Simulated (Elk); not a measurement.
## ScCo: energy against a fixed spin moment

Aim: the energy of ScCo as a function of its total spin moment.

Program: Elk 11.2.3 (patched build). Level of theory: PBEsol; all-electron APW+lo, Dirac cores, scalar-relativistic bands. Results are calculated unless marked as measured.

**1. Set-up**

Symmetry: Pm-3m, No. 221, cubic system. Conventional cell: a = 3.145 Å, b = 3.145 Å, c = 3.145 Å, α = 90.00°, β = 90.00°, γ = 90.00°. Nearest to Sc lie 8 Co at 2.72 Å. Co has 8 Sc at 2.72 Å nearest. Farther neighbours are not listed.

The settings of this session are not all sound (see the inputs), so it shows what such settings give, not the properties of the crystal.

**2. Unconstrained state**

The free run shows where the moment settles by itself and gives the state from which the held runs start.

The last three numbers of an atom's line are a seed field in its sphere. It points against the wanted moment and shrinks by the factor reducebf each loop.

File elk.in:

```
tasks
  0

xctype
  22

rgkmax
  5.0

nempty
  12

swidth
  0.002

reducebf
  0.5

epsengy
  1e-05

maxscl
  120

lmaxi
  2

gmaxvr
  10.0

spinpol
  .true.

sppath
  './'

avec
  5.94318866195 0.00000000000 0.00000000000
  0.00000000000 5.94318866195 0.00000000000
  0.00000000000 0.00000000000 5.94318866195

atoms
  2
  'Sc.in'
  1
  0.5000000000 0.5000000000 0.5000000000   0.000000 0.000000 0.000000
  'Co.in'
  1
  0.0000000000 0.0000000000 0.0000000000   0.000000 0.000000 -0.150000

ngridk
  8 8 8
```

Run with:

```
> OMP_NUM_THREADS=2 elk
```

Numbers of over 12 decimals in the logs are rounded to 6 here.

What it wrote:

```text
Warning(gndstate): core states of species 2 leak from the muffin-tin :   0.4921742013E-03

--- INFO.OUT ---
┌─────────────────────────┐
│ Elk code version 11.2.3 │
└─────────────────────────┘

All units are atomic (Hartree, Bohr, etc.)

┌─────────────────────────────────────────────────┐
│ Ground-state run starting from atomic densities │
└─────────────────────────────────────────────────┘

Lattice vectors :
   5.943188662       0.000000000       0.000000000
   0.000000000       5.943188662       0.000000000
   0.000000000       0.000000000       5.943188662

Reciprocal lattice vectors :
   1.057207783       0.000000000       0.000000000
   0.000000000       1.057207783       0.000000000
   0.000000000       0.000000000       1.057207783

Unit cell volume      :    209.9222876
Brillouin zone volume :    1.181628765

Muffin-tin inner radius fraction :   0.1000000000E-01

Nuclei treated as point charges

Species : 1 (Sc)
 parameters loaded from : Sc.in
 name : scandium
 nuclear charge    :   -21.00000000
 electronic charge :    21.00000000
 atomic mass :    81949.61073
 muffin-tin radius :    2.400000000
 number of radial points in muffin-tin :    993
 inner part over the whole radius :   0.9898716403E-02
 number on inner part of muffin-tin    :    698
 approximate nuclear radius :   0.6711386133E-04
 number of mesh points to nuclear radius :    323
 atomic positions (lattice), magnetic fields (Cartesian) :
  1 :   0.00000000  0.00000000  0.00000000    0.00000000  0.00000000  0.00000000

Species : 2 (Co)
 parameters loaded from : Co.in
 name : cobalt
 nuclear charge    :   -27.00000000
 electronic charge :    27.00000000
 atomic mass :    107428.6517
 muffin-tin radius :    2.400000000
 number of radial points in muffin-tin :    993
 inner part over the whole radius :   0.9997676968E-02
 number on inner part of muffin-tin    :    701
 approximate nuclear radius :   0.7243775530E-04
 number of mesh points to nuclear radius :    333
 atomic positions (lattice), magnetic fields (Cartesian) :
  1 :   0.50000000  0.50000000  0.50000000    0.00000000  0.00000000 -0.15000000

Total number of atoms per unit cell :    2
Total muffin-tin volume :    115.8116716
 ratio of muffin-tin to unit cell volume :   0.5516883075

Spin treatment :
 spin-polarised
 global magnetic field (Cartesian) :    0.000000000       0.000000000       0.000000000
 collinear magnetisation in z-direction

Number of Bravais lattice symmetries :   48
Number of crystal symmetries         :   48
Crystal has inversion symmetry
Real symmetric eigensolver will be used

k-point grid :      8     8     8
k-point offset :    0.000000000       0.000000000       0.000000000
k-point set is reduced with full crystal symmetry group
Total number of k-points :       35

Muffin-tin radius times maximum |G+k| :    5.000000000
 using average radius
Maximum |G+k| for APW functions       :    2.083333333
Maximum (1/2)|G+k|²                   :    2.170138889
Maximum |G| for potential and density :    10.00000000
Constant for pseudocharge density :    6
 order of it for each species :   13  13
 order of it for pair densities of each species (exact exchange by exxq0 0: 13) :    4   4
Radial integration step length :    1

G-vector grid sizes :     20    20    20
Number of G-vectors :     3575

Maximum angular momentum used for
 APW functions            :    8
 outer part of muffin-tin :    6
 inner part of muffin-tin :    2

Total nuclear charge    :   -48.00000000
Total core charge       :    22.00000000
Total valence charge    :    26.00000000
Total excess charge     :    0.000000000
Total electronic charge :    48.00000000

Effective Wigner radius, rₛ :    1.014478626

Number of empty states         :     24
Total number of valence states :     76
Total number of core states    :     22

Third-order local-orbitals added for an l without core states : T
Total number of local-orbitals :     40

Exchange-correlation functional :     22     0     0
 PBEsol, Phys. Rev. Lett. 100, 136406 (2008)
 gradient requirement :    1
 generalised gradient approximation (GGA)

Smearing type :    3
 Fermi-Dirac
Smearing width :   0.2000000000E-02
Effective electronic temperature (K) :    631.5500496

Mixing type :    3
 Broyden mixing, J. Phys. A: Math. Gen. 17, L317 (1984)

Kohn-Sham potential initialised from atomic data

┌──────────────────────────────┐
│ Self-consistent loop started │
└──────────────────────────────┘

┌─────────────────┐
│ Loop number : 1 │
└─────────────────┘

Energies :
 Fermi                       :     0.176764
 sum of occupied eigenvalues :     -1251.7391863233
 electron kinetic            :      2185.3987774484
 core electron kinetic       :      1991.2673254659
 Coulomb                     :     -4243.9805429922
 Coulomb potential           :     -3301.3012078584
 nuclear-nuclear             :     -355.78824312919
 electron-nuclear            :     -4488.4859612389
 Hartree                     :      600.29366137583
 Madelung                    :     -2593.3299390630
 xc potential                :     -135.76567348725
 xc effective B-field        :    -0.35480809152542E-01
 external B-field            :      0.000000
 exchange                    :     -94.514895538465
 correlation                 :     -2.472780
 electron entropic           :    -0.90964562239377E-03
 total energy                :     -2155.5703511511
 (external B-field energy excluded from total)

Density of states at Fermi energy :    71.06682267
 (states/Hartree/unit cell)

Estimated indirect band gap :   0.3968947658E-03
 from k-point 31 to k-point 3
Estimated direct band gap   :   0.4335937338E-02
 at k-point 8

Charges :
 core                        :    22.00000000
 valence                     :    26.00000000
 interstitial                :    2.534411335
 muffin-tins (core leakage)
  species : 1 (Sc)
   atom 1                    :    18.83846090     ( -0.2161420429E-06)
  species : 2 (Co)
   atom 1                    :    26.62712776     (  0.4942185104E-03)
 total in muffin-tins        :    45.46558867
 total calculated charge     :    47.99971723
 total charge                :    48.00000000
 error                       :   0.2827719141E-03

Moments :
 interstitial                :  -0.2488528582
 muffin-tins
  species : 1 (Sc)
   atom 1                    :  -0.1985012971
  species : 2 (Co)
   atom 1                    :    1.158058783
 total in muffin-tins        :   0.9595574857
 total moment                :   0.7107046274

┌─────────────────┐
│ Loop number : 2 │
└─────────────────┘

Energies :
 Fermi                       :     0.178744
 sum of occupied eigenvalues :     -1251.6593529474
 electron kinetic            :      2186.3442893803
 core electron kinetic       :      1992.1357975710
 Coulomb                     :     -4243.5229020806
 Coulomb potential           :     -3301.9066999255
 nuclear-nuclear             :     -355.78824312919
 electron-nuclear            :     -4486.9616098172
 Hartree                     :      599.22695086571
 Madelung                    :     -2592.5695521179
 xc potential                :     -136.02368213998
 xc effective B-field        :    -0.37501586764962E-01
 external B-field            :      0.000000
 exchange                    :     -94.458461958507
 correlation                 :     -2.472151
 electron entropic           :    -0.93002968748321E-03
 total energy                :     -2154.1101552247
 (external B-field energy excluded from total)

Density of states at Fermi energy :    71.98148827
 (states/Hartree/unit cell)

Estimated indirect band gap :   0.7324911047E-03
 from k-point 17 to k-point 18
Estimated direct band gap   :   0.3827621567E-02
 at k-point 18

Charges :
 core                        :    22.00000000
 valence                     :    26.00000000
 interstitial                :    2.565197595
 muffin-tins (core leakage)
  species : 1 (Sc)
   atom 1                    :    18.86538730     ( -0.2161471215E-06)
  species : 2 (Co)
   atom 1                    :    26.56941510     (  0.4958241942E-03)
 total in muffin-tins        :    45.43480241
 total calculated charge     :    47.99971634
 total charge                :    48.00000000
 error                       :   0.2836639530E-03

Moments :
 interstitial                :  -0.2472185878
 muffin-tins
  species : 1 (Sc)
   atom 1                    :  -0.2029319296
  species : 2 (Co)
   atom 1                    :    1.203524325
 total in muffin-tins        :    1.000592395
 total moment                :   0.7533738075

RMS change in Kohn-Sham potential (target) :    4.024397576     (  0.1000000000E-05)
Absolute change in total energy (target)   :    1.460195926     (  0.1000000000E-04)

[... loops 3 to 23 left out ...]

┌──────────────────┐
│ Loop number : 24 │
└──────────────────┘

Energies :
 Fermi                       :     0.239001
 sum of occupied eigenvalues :     -1249.3246588766
 electron kinetic            :      2182.7088593786
 core electron kinetic       :      1991.3353558683
 Coulomb                     :     -4241.5525650792
 Coulomb potential           :     -3305.5219195871
 nuclear-nuclear             :     -355.78824312919
 electron-nuclear            :     -4479.4666764175
 Hartree                     :      593.70235446747
 Madelung                    :     -2588.7916052857
 xc potential                :     -126.50671465647
 xc effective B-field        :    -0.48833909743516E-02
 external B-field            :      0.000000
 exchange                    :     -94.173969272096
 correlation                 :     -2.471002
 electron entropic           :    -0.43439402897946E-03
 total energy                :     -2155.4891117539
 (external B-field energy excluded from total)

Density of states at Fermi energy :    35.06241789
 (states/Hartree/unit cell)

Estimated indirect band gap :   0.9164191411E-03
 from k-point 22 to k-point 24
Estimated direct band gap   :   0.2218963099E-02
 at k-point 31

Charges :
 core                        :    22.00000000
 valence                     :    26.00000000
 interstitial                :    2.698746387
 muffin-tins (core leakage)
  species : 1 (Sc)
   atom 1                    :    19.18050457     ( -0.2162503794E-06)
  species : 2 (Co)
   atom 1                    :    26.12074904     (  0.4921741486E-03)
 total in muffin-tins        :    45.30125361
 total calculated charge     :    47.99970608
 total charge                :    48.00000000
 error                       :   0.2939191014E-03

Moments :
 interstitial                :  -0.8890073706E-01
 muffin-tins
  species : 1 (Sc)
   atom 1                    :  -0.8532847283E-01
  species : 2 (Co)
   atom 1                    :   0.3876416738
 total in muffin-tins        :   0.3023132009
 total moment                :   0.2134124639

RMS change in Kohn-Sham potential (target) :   0.1996513147E-06 (  0.1000000000E-05)
Absolute change in total energy (target)   :   0.2891531949E-05 (  0.1000000000E-04)

Convergence targets achieved

┌──────────────────┐
│ Loop number : 25 │
└──────────────────┘

Energies :
 Fermi                       :     0.239000
 sum of occupied eigenvalues :     -1249.3246554773
 electron kinetic            :      2182.7088664418
 core electron kinetic       :      1991.3353587308
 Coulomb                     :     -4241.5525681485
 Coulomb potential           :     -3305.5219184391
 nuclear-nuclear             :     -355.78824312919
 electron-nuclear            :     -4479.4666835929
 Hartree                     :      593.70235857363
 Madelung                    :     -2588.7916089290
 xc potential                :     -126.50671839554
 xc effective B-field        :    -0.48849298660421E-02
 external B-field            :      0.000000
 exchange                    :     -94.173970369033
 correlation                 :     -2.471002
 electron entropic           :    -0.43437975681334E-03
 total energy                :     -2155.4891087492
 (external B-field energy excluded from total)

Density of states at Fermi energy :    35.06117116
 (states/Hartree/unit cell)

Estimated indirect band gap :   0.9165698660E-03
 from k-point 22 to k-point 24
Estimated direct band gap   :   0.2219498616E-02
 at k-point 31

Charges :
 core                        :    22.00000000
 valence                     :    26.00000000
 interstitial                :    2.698745856
 muffin-tins (core leakage)
  species : 1 (Sc)
   atom 1                    :    19.18050490     ( -0.2162502071E-06)
  species : 2 (Co)
   atom 1                    :    26.12074925     (  0.4921742013E-03)
 total in muffin-tins        :    45.30125414
 total calculated charge     :    47.99970608
 total charge                :    48.00000000
 error                       :   0.2939160820E-03

Moments :
 interstitial                :  -0.8892078124E-01
 muffin-tins
  species : 1 (Sc)
   atom 1                    :  -0.8534781500E-01
  species : 2 (Co)
   atom 1                    :   0.3877007208
 total in muffin-tins        :   0.3023529058
 total moment                :   0.2134321246

┌──────────────────────────────┐
│ Self-consistent loop stopped │
└──────────────────────────────┘

Warning : core states of species 2 leak from the muffin-tin :   0.4921742013E-03

Wrote STATE.OUT
```

The job ended after 61 s (2 threads of Arm Neoverse V1, shared host; peak memory 0.09 GiB; 2 min of CPU time).

Numbers from this step:

| Quantity | Value |
| --- | --- |
| density of states at the Fermi level | 1.288 states/eV/cell |
| moment between the spheres | -0.08892 μB |
| magnetization | 0.2134 μB |
| final state | ferromagnetic |
| largest moment | 0.3877 μB |

After 25 cycles the largest moment stands at 0.388 μB.

(Part 1 of 2 ends here.)

[Logs and program files are shortened in this print: banners, set-up blocks, solver, clock and traceback lines can be left out without a mark of their own.]

[Logs are printed without paths, hosts, clocks, repeated set-up lines and the standing remarks that a program may print on its own settings, such as how far it seeks lower states.]

[Hosts, paths, dates, database ids (printed as entryN), source tags and the programs' standing remarks are cut or masked in the printed files.]

[Where a cell is said to come from a database of computed structures, the database is the Materials Project.]
